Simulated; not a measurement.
# One crystal, many levels of theory: BAs (honeycomb bilayer)

What gap does each level of theory give for BAs (honeycomb bilayer), and in what time?

Main program and level: unnamed code; density functionals, hybrids and G0W0, plane waves, PAW.

**1. Starting point**

The cell holds 4 atoms: 2 B and 2 As. Its edges and angles: a = 3.372 Å, b = 3.372 Å, c = 30.500 Å, α = 90.0°, β = 90.0°, γ = 120.0°. Regions: layer 1 (BAs-hc), 2 atoms (1 B and 1 As); layer 2 (BAs-hc), 2 atoms (1 B and 1 As). Vacuum lies along c.

The structure was relaxed with PBE-D3(BJ). The runs that relaxed it are not among those shown. The Coulomb interaction is cut off across the vacuum.

The logs state that the PAW files were generated under PBE.

**2. PBE on the 6×6×1 mesh**

Levels along a band path and on the mesh show where this functional puts the band edges.

This step: DFT, PBE, plane waves, PAW; PAW set soft_1.

Input file input.yaml:

```yaml
crystal:
  lattice:
    - [3.3724150749, 0.0, 0.0]
    - [-1.6862075375, 2.920597127, 0.0]
    - [0.0, 0.0, 30.5]
  atoms:
    - { symbol: B, position: [0.3333333333, 0.6666666667, 0.4401952518] }
    - { symbol: As, position: [0.6666666667, 0.3333333333, 0.4402614248] }
    - { symbol: B, position: [0.3333333333, 0.6666666667, 0.5598047482] }
    - { symbol: As, position: [0.0, 0.0, 0.5597385752] }
  periodic: [true, true, false]
kpoints:
  mp_grid: { grid: [6, 6, 1] }
  band_path:
    path:
      - [0, 0, 0]
      - [0.5, 0, 0]
      - [0.3333333333333, 0.3333333333333, 0]
      - [0, 0, 0]
    npoints: 10
hamiltonian:
  xc: pbe
  pseudopotentials: { kind: paw, paw: { folder: soft_1 } }
scf:
  occupations: { method: fermi_dirac, width: 0.02 }
  n_extra_bands: 5
output:
  eigenvalues: true
  write_density: true
  write_potential: true
  elf: true
  volumetric_format: npy
```

On the command line:

```sh
$ dft run input.yaml --threads 4 --pin off --max-ram 17510MiB --backend cpu --events-out ev --progress --plain --runs-dir out
```

Numbers of over 12 decimals in the logs are rounded to 6 here.

The program printed:

```text
scf.n_extra_bands = 5 over 18 filled bands (N_el = 36.0): the run solves 23 bands
Engine: dft, aarch64-unknown-linux-gnu
Pseudopotentials: kind: paw
Pseudopotential: B, paw, valence charge 3, recommended cutoff 420 eV (normal), soft_1/B.paw
Pseudopotential: As, paw, valence charge 15, recommended cutoff 420 eV (normal), soft_1/As.paw
Functional definition: PBE
  parameter kappa = 0.804
  parameter beta = 0.066725
  exchange = pbe_x(kappa = kappa, mu = beta*pi^2/3)
  correlation = pbe_c(beta = beta)
Crystal: 4 atoms, lattice volume = 300.409 Å³
Basis set: ecut = 420 eV, 5897 PW (Γ)
Bands: 23, of which v1, the nominal top of the filled ones, is band 18 counted from 1 (17 counted from 0)
Symmetry: 12 space group operations
Space group: P-3m1 (ITA 164), of the structure as read, at distance tolerance 6.7e-5 Å
k-points: 7 of 36
Non-local potential: B, projectors of the file, l = 0: 2, l = 1: 2, l = 2: 1
Non-local potential: As, projectors of the file, l = 0: 2, l = 1: 2, l = 2: 3, l = 3: 1
PAW form: soft (Blöchl's): semilocal exchange-correlation on the pseudo side does not see the compensation charge
PAW one-centre angular grid: B, 110 points (default); XC on 64 Gauss nodes
PAW one-centre angular grid: As, 590 points (default); XC on 64 Gauss nodes
Initial density: superposition of atomic densities (neutral atoms: chi_scale 0, normalization atom)
Initial wavefunctions: pseudopotential atomic-orbital guess
Functional: x = pbe(κ = 0.804, μ = 0.219515), c = pbe(β = 0.066725)
SCF iter   1: F=—  HF=-10023.902885 eV  |F-HF|=—  |Δ(HF+E_count)|=         —  Δρ=3.28e-2  dr2=4.43e0  ethr=3.10e-3  ⟨swp⟩=12.3  Hψ=1099  notcnv=0
preconditioner: auto → LDOS  [metal: Δε(μ)=0.000 eV  Ē_g=10.395 eV  σ=0.020 eV  W_gap=0.00  n_scr=18 (ndim 8)  ℏωp=8.6 eV  f_vac=0.729  D(μ)=2.78/eV (n_scr^D=12)  β→1.0]
SCF iter   2: F=—  HF=-10023.726224 eV  |F-HF|=—  |Δ(HF+E_count)|=   1.77e-1  Δρ=2.88e-2  dr2=3.58e0  ethr=3.10e-3  ⟨swp⟩=5.4  Hψ=412  notcnv=0  defer=6
preconditioner: auto → Resta (q_TF=auto, 1.916 Å⁻¹)  ε∞=1.7  [insulator: Δε(μ)=1.331 eV  Ē_g=10.111 eV  σ=0.020 eV  W_gap=1.00  n_scr=18 (ndim 8)  ℏωp=8.6 eV  f_vac=0.738  D(μ)=0.00/eV (n_scr^D=0)  ε∞_Penn≈1.7  vacuum switching on, ρ_ref=7.4e-3 e/Å³  β→0.5]
SCF iter   3: F=—  HF=-10022.631964 eV  |F-HF|=—  |Δ(HF+E_count)|=    1.09e0  Δρ=5.77e-3  dr2=6.57e-2  ethr=3.10e-3  ⟨swp⟩=4.0  Hψ=365  notcnv=0  defer=7
SCF iter   4: F=—  HF=-10022.635521 eV  |F-HF|=—  |Δ(HF+E_count)|=   3.56e-3  Δρ=1.49e-3  dr2=9.44e-3  ethr=1.82e-4  ⟨swp⟩=4.7  Hψ=398  notcnv=0  defer=6
SCF iter   5: F=—  HF=-10022.631507 eV  |F-HF|=—  |Δ(HF+E_count)|=   4.01e-3  Δρ=5.27e-4  dr2=1.15e-3  ethr=2.62e-5  ⟨swp⟩=3.1  Hψ=333  notcnv=0  defer=6
SCF iter   6: F=—  HF=-10022.631262 eV  |F-HF|=—  |Δ(HF+E_count)|=   2.45e-4  Δρ=1.64e-4  dr2=1.50e-4  ethr=3.19e-6  ⟨swp⟩=3.0  Hψ=273  notcnv=0  defer=6
SCF iter   7: F=—  HF=-10022.631262 eV  |F-HF|=—  |Δ(HF+E_count)|=   4.70e-7  Δρ=7.44e-5  dr2=2.84e-5  ethr=4.17e-7  ⟨swp⟩=3.0  Hψ=256  notcnv=0  defer=6
SCF iter   8: F=—  HF=-10022.631261 eV  |F-HF|=—  |Δ(HF+E_count)|=   5.55e-7  Δρ=1.42e-5  dr2=4.30e-7  ethr=7.88e-8  ⟨swp⟩=2.9  Hψ=272  notcnv=0  defer=6
SCF iter   9: F=—  HF=-10022.631262 eV  |F-HF|=—  |Δ(HF+E_count)|=   4.13e-7  Δρ=6.13e-6  dr2=1.66e-7  ethr=2.78e-10  ⟨swp⟩=15.0  Hψ=905  notcnv=0
SCF iter  10: F=-10022.631262 eV  HF=-10022.631262 eV  |F-HF|=6.00e-11  |Δ(HF+E_count)|=   4.05e-8  Δρ=7.08e-7  dr2=1.89e-9  ethr=2.78e-10  ⟨swp⟩=3.4  Hψ=316  notcnv=0
SCF 1 converged in 10 iterations: F = -10022.631262 eV  dr2 = 1.89e-9
[...]
NSCF: frozen V_eff on 31 k-points
WARN: The output density's exchange-correlation potential varies sharply where the density is thin. Do not read a vacuum level from v_tot or v_xc, or from such a field of the output density. On a cell that repeats whose density bears no net charge and no dipole along the vacuum's axis use v_es (v_loc + v_h of the components); under efield.dipole_correction with no amplitude use v_es + v_field, which holds any externa [...]
SCF converged after 10 iterations
Free energy (F): -10022.631262 eV
Harris-Foulkes:  -10022.631262 eV  (|F-HF|=6.00e-11)
Internal energy: -10022.631199 eV  (E = F + TS)
E sigma→0 (E₀):  -10022.631230 eV
Entropy (-TS):   -0.000063 eV (-0.016 meV/atom)
Fermi energy:    -4.846827 eV
--- Per-component energies (eV) ---
  E_band       = -984.592191
  E_kinetic    = 289.409961
  E_local      = -69729.922138  (includes V_loc(G=0)·N_el)
  E_nonlocal   = -768.127198
  E_hartree    = 34838.415134
  E_xc         = -203.837413
  E_vxc        = -221.233555  (∫ρ·V_xc dr)
  E_paw        = -4184.390268  (= ΣΔE_a)
  E_vpaw       = -231.544830  (= ΣTr[D̂ρ^β])
  E_aug_tail   = 0.000001  (compensation charges beyond the density's cutoff)
  E_ewald      = 29735.820722
  E_smearing   = -0.000063  (= −TS)
  E_closure    = -0.000000  (closes the sum)
  Σ components = -10022.631262   (vs F -10022.631262, Δ=0.00e0)
--- Band table (eV; the first three rows and the last of 7) ---
  k-point 0: bands = [... 14 lower, -6.4846, -6.4846, -6.4440, -6.4440, -1.2509 (-1.2510°), -1.0586 (-1.0588°), -1.0328 (-1.0328°), -0.5605, ... 1 higher]
  k-point 1: bands = [... 14 lower, -8.4304, -7.7692, -7.2101, -7.1264, -1.3570 (-1.3570°), -1.1307 (-1.1307°), -0.7029 (-0.7031°), -0.1143, ... 1 higher]
  k-point 2: bands = [... 14 lower, -8.2089, -8.1051, -7.8109, -6.6176, -2.2517, -2.1222, -1.8554, -1.2104, ... 1 higher]
  k-point 6: bands = [... 14 lower, -10.9728, -10.9728, -4.9865, -4.9865, -4.7210, -3.6626, 1.2281, 1.2281, ... 1 higher]
  ° read free of the cell's end (the report's vacuum.weakly_bound_levels)
```

Wall time 2.9 s (4 threads of Arm Neoverse V1, shared host); peak memory 0.61 GiB; 11 s of CPU time.

In the SCF lines HF is the Harris–Foulkes energy and dr2 the Hartree energy of the density residual, in eV; the loop may stop once dr2 is under the threshold and the program's other checks hold. Hψ counts applications of the Hamiltonian.

Numbers from this step:

```yaml
filled_bands: 18
gap: 0.2655 eV
valence_top_at: K
conduction_bottom_at: K
least_direct_gap: 0.2655 eV
cell_height: 30.50 Å
thickness_between_outer_atoms: 3.648 Å
ionisation_potential_top_face: 4.986 eV
electron_affinity_top_face: 4.721 eV
```

Over mesh and path the gap is 0.265 eV, direct, at k = (0.333, 0.333, 0.000). The program's warnings for this run: xc potential rough in thin density.

**3. PBE+SOC on the 6×6×1 mesh**

This run has two-component orbitals with spin-orbit coupling.

This step: DFT, PBE with spin-orbit coupling, plane waves, PAW; PAW set soft_1.

input.yaml, the sections that differ from step 2:

```yaml
kpoints:
  mp_grid: { grid: [6, 6, 1] }
  band_path:
    path: [[0.0, 0.0, 0.0], [0.5, 0.0, 0.0], [0.3333333333, 0.3333333333, 0.0]]
    npoints: 1
hamiltonian:
  xc: pbe
  pseudopotentials: { kind: paw_fr, paw: { folder: soft_1 } }
scf:
  occupations: { method: fermi_dirac, width: 0.02 }
  n_extra_bands: 10
magnetization:
  noncollinear: true
  spin_orbit: true
# crystal, output: as in step 2
```

The program printed:

```text
[...]
non-collinear run that drives no moment, with spin-orbit: no starting moment large enough to seed its density (crystal.atoms[].spin), no starting occupations that ask for one, no magnetisation constraint and no magnetic field, so the semilocal B_xc is pinned to zero
Crystal: 4 atoms, lattice volume = 300.409 Å³
Basis set: ecut = 420 eV, 5897 PW (Γ)
Bands: 46, of which v1, the nominal top of the filled ones, is band 36 counted from 1 (35 counted from 0)
Symmetry: 12 space group operations + 12 with time reversal
[...]
k-points: 7 of 36
Projection manifold: j_resolved (fully-relativistic pseudo-atomic orbitals)
[...]
SCF iter   1: F=—  HF=-10024.152047 eV  |F-HF|=—  |Δ(HF+E_count)|=         —  Δρ=3.27e-2  dr2=4.39e0  dr2_m=0.00e0 (ungated)  ethr=3.10e-3  |M|=0.00e0 ∫|m|=0.00e0 μB  |m|>n=0.0e0 m-floor=0.0e0 τ_xc=0.0e0  β_m=1.00  ⟨swp⟩=18.1  Hψ=1266  notcnv=0
[...]
site 2: m = (+0.0000, +0.0000, +0.0000) μB, |m| = 0.0000 μB  (R = 0.80 Å)
  site 3: m = (+0.0000, +0.0000, +0.0000) μB, |m| = 0.0000 μB  (R = 0.80 Å)
Free energy (F): -10022.883947 eV
[...]
Internal energy: -10022.883886 eV  (E = F + TS)
E sigma→0 (E₀):  -10022.883917 eV
Entropy (-TS):   -0.000061 eV (-0.015 meV/atom)
Fermi energy:    -4.846991 eV
[...]
--- Band table (eV; the first three rows and the last of 7) ---
  k-point 0: bands = [... 32 lower, -6.4140, -6.4140, -6.3717, -6.3717, -1.2499 (-1.2500°), -1.2499 (-1.2500°), -1.0571 (-1.0573°), -1.0571 (-1.0573°), ... 6 higher]
  k-point 1: bands = [... 32 lower, -7.2043, -7.2043, -7.1215, -7.1215, -1.3559 (-1.3559°), -1.3559 (-1.3559°), -1.1297 (-1.1297°), -1.1297 (-1.1297°), ... 6 higher]
  k-point 2: bands = [... 32 lower, -7.8012, -7.8012, -6.6152, -6.6152, -2.2509, -2.2509, -2.1225, -2.1225, ... 6 higher]
  k-point 6: bands = [... 32 lower, -4.9880, -4.9880, -4.9867, -4.9867, -4.7205, -4.7205, -3.6622, -3.6622, ... 6 higher]
  ° read free of the cell's end (the report's vacuum.weakly_bound_levels)
[key lines of the parts left out:]
SCF converged after 9 iterations
Magnetization: |M| = 0.0000 μB,  M = (+0.0000, +0.0000, +0.0000) μB
```

Run time: 12 s. Hardware: 4 threads; peak memory 1.3 GiB.

This step gave:

```
gap                             : 0.2662 eV
valence top at                  : K
conduction bottom at            : K
least direct gap                : 0.2662 eV
cell height                     : 30.50 Å
thickness between outer atoms   : 3.648 Å
ionisation potential (top face) : 4.987 eV
electron affinity (top face)    : 4.720 eV
```

Over mesh and listed points the gap is 0.266 eV, direct, at k = (0.333, 0.333, 0.000). PBE+SOC against PBE: 0.266 − 0.265 = +0.001 eV, with the same mesh, set of files (read in its fully relativistic form for the spin-orbit run) and cutoff, and both edges at the same k points. The spin-orbit run sees mesh and listed points alone, so its gap is an upper bound: the coupling can move an edge off these points, and the change over the zone, its sign included where it is small, is not known. The program's warnings for this run: xc potential rough in thin density.

**4. HSE06 on the 6×6×1 mesh**

HSE06 mixes in a quarter of exact exchange at short range.

This step: DFT, HSE06, plane waves, PAW; PAW set soft_1.

input.yaml, the sections that differ from step 3:

```yaml
hamiltonian:
  xc: hse06
  pseudopotentials: { kind: paw, paw: { folder: soft_1 } }
scf:
  occupations: { method: fixed }
  n_extra_bands: 5
output:
  eigenvalues: true
# crystal, kpoints: as in step 3
# magnetization: removed
```

The program printed:

```text
[...]
davidson cushion auto → on  (no smearing: the cushion is to keep the highest requested band from converging to the state above it; pin scf.eigensolver.cushion to override)
Crystal: 4 atoms, lattice volume = 300.409 Å³
Basis set: ecut = 420 eV, 5897 PW (Γ)
Bands: 23, of which v1, the nominal top of the filled ones, is band 18 counted from 1 (17 counted from 0)
Symmetry: 12 space group operations
[...]
k-points: 7 of 36
[...]
k-point 0: bands = [... 14 lower, -7.1651, -7.1651, -7.1204, -7.1204, -1.0511, -0.5062, -0.4898, -0.3239, ... 1 higher]
  k-point 1: bands = [... 14 lower, -9.2483, -8.5022, -7.9407, -7.8496, -0.9023, -0.6381, -0.5451, 0.0142, ... 1 higher]
  k-point 2: bands = [... 14 lower, -9.0310, -8.9169, -8.5001, -7.1626, -1.8823, -1.7802, -1.4596, -0.7617, ... 1 higher]
  k-point 6: bands = [... 14 lower, -12.0219, -12.0219, -5.3114, -5.3114, -4.6766, -3.4634, 1.6116, 1.6116, ... 1 higher]
  the weakly bound empty levels are not read free of the cell's end (exact_exchange)
[key lines of the parts left out:]
Free energy (F): -10025.193618 eV
Fermi energy:    -5.311426 eV
```

Run time: 55 s. Hardware: 4 threads; peak memory 3.8 GiB; 3.4 min of CPU time.

This step gave:

- gap: 0.6348 eV
- valence top at: K
- conduction bottom at: K
- least direct gap: 0.6348 eV
- ionisation potential (top face): 5.311 eV
- electron affinity (top face): 4.677 eV
- exact-exchange fraction: 0.25

Over mesh and listed points the gap is 0.635 eV, direct, at k = (0.333, 0.333, 0.000). HSE06 against PBE: 0.635 − 0.265 = +0.370 eV. The runs also differ in occupations, so how much of this comes from the functional alone is not known.

**5. G0W0@PBE, 6×6×1 mesh, 443 empty bands, screening to 75 eV, PAW set soft_1 files**

G0W0 replaces the xc potential by a self-energy built once from the orbitals of the start. Levels are corrected in the window of bands that the input names, at points of the mesh.

This step: G0W0 on PBE, plane waves, PAW; PAW set soft_1.

input.yaml: that of step 4 with these lines changed.

```diff
@@ -13,7 +13,4 @@
   mp_grid: { grid: [6, 6, 1] }
-  band_path:
-    path: [[0.0, 0.0, 0.0], [0.5, 0.0, 0.0], [0.3333333333, 0.3333333333, 0.0]]
-    npoints: 1
 hamiltonian:
-  xc: hse06
+  xc: pbe
   pseudopotentials: { kind: paw, paw: { folder: soft_1 } }
@@ -21,4 +18,8 @@
   occupations: { method: fixed }
-  n_extra_bands: 5
-output:
-  eigenvalues: true
+  convergence: { dr2_threshold: 1.0e-10 }
+gw:
+  n_empty_bands: 443
+  ecut_chi: 75.0
+  qp_bands: [v2, c2]
+  qp_kpoints: band_edges
+  screening: { model: contour_deformation }
```

The program printed:

```text
[...]
Crystal: 4 atoms, lattice volume = 300.409 Å³
Basis set: ecut = 420 eV, 5897 PW (Γ)
Bands: 22, of which v1, the nominal top of the filled ones, is band 18 counted from 1 (17 counted from 0)
Symmetry: 12 space group operations
[...]
k-points: 7 of 36
[...]
5    20     -2.7409    -7.9893    -4.0268   -12.0752  0.5864    -2.6816    -2.6820  root ?
     6    17     -4.9864   -13.6723     0.8197   -12.7103  0.6125    -5.1331    -5.1287  root
     6    18     -4.9864   -13.6723     0.8197   -12.7103  0.6125    -5.1331    -5.1287  root
     6    19     -4.7211    -7.7756    -3.0553   -10.8466  0.6203    -4.7054    -4.7054  root
     6    20     -3.6627    -7.7163    -3.7330   -11.5295  0.7244    -3.5924    -3.5825  root
[key lines of the parts left out:]
SCF converged after 10 iterations
Free energy (F): -10022.631253 eV
Fermi energy:    -4.986431 eV
```

The job ended after 2.4 min (4 threads; peak memory 2.6 GiB).

Numbers from this step:

```yaml
bands_summed: 461
plane_waves_in_the_screening_matrix: 469
g0w0_gap_over_the_corrected_points: 0.4233 eV
k_of_the_valence_top: 0.3333, 0.3333, 0
k_of_the_conduction_bottom: 0.3333, 0.3333, 0
starting_gap_on_the_mesh: 0.2653 eV
z_at_the_valence_top: 0.6125
z_at_the_conduction_bottom: 0.6203
least_direct_g0w0_gap_over_the_corrected_points: 0.4233 eV
```

Over 5 of 7 irreducible mesh points the G0W0 gap is 0.423 eV, direct, at k = (0.333, 0.333, 0.000). The PBE gap of this run on the mesh is 0.265 eV. The two states that bound the G0W0 gap lie that far apart at the start, so the correction of the gap is 0.423 − 0.265 = +0.158 eV. The program marks 5 of the 20 corrected levels as in doubt (Z under floor), neither edge state among them.

[end of part 1 of 2]

[Paths, hosts, dates, memory and timing lines, banners, echoed tables and standing remarks are left out of the program output.]

[Logs are printed without paths, hosts, clocks, repeated set-up lines and the standing remarks that a program may print on its own settings, such as how far it seeks lower states.]

[Runs of the session that timed out or met a known fault of the program may be left out.]

[Cells called generated may have been cut or substituted from an entry of the Crystallography Open Database or the Materials Project.]

[Hosts, paths, dates, database ids (printed as entryN), source tags and the programs' standing remarks are cut or masked in the printed files.]
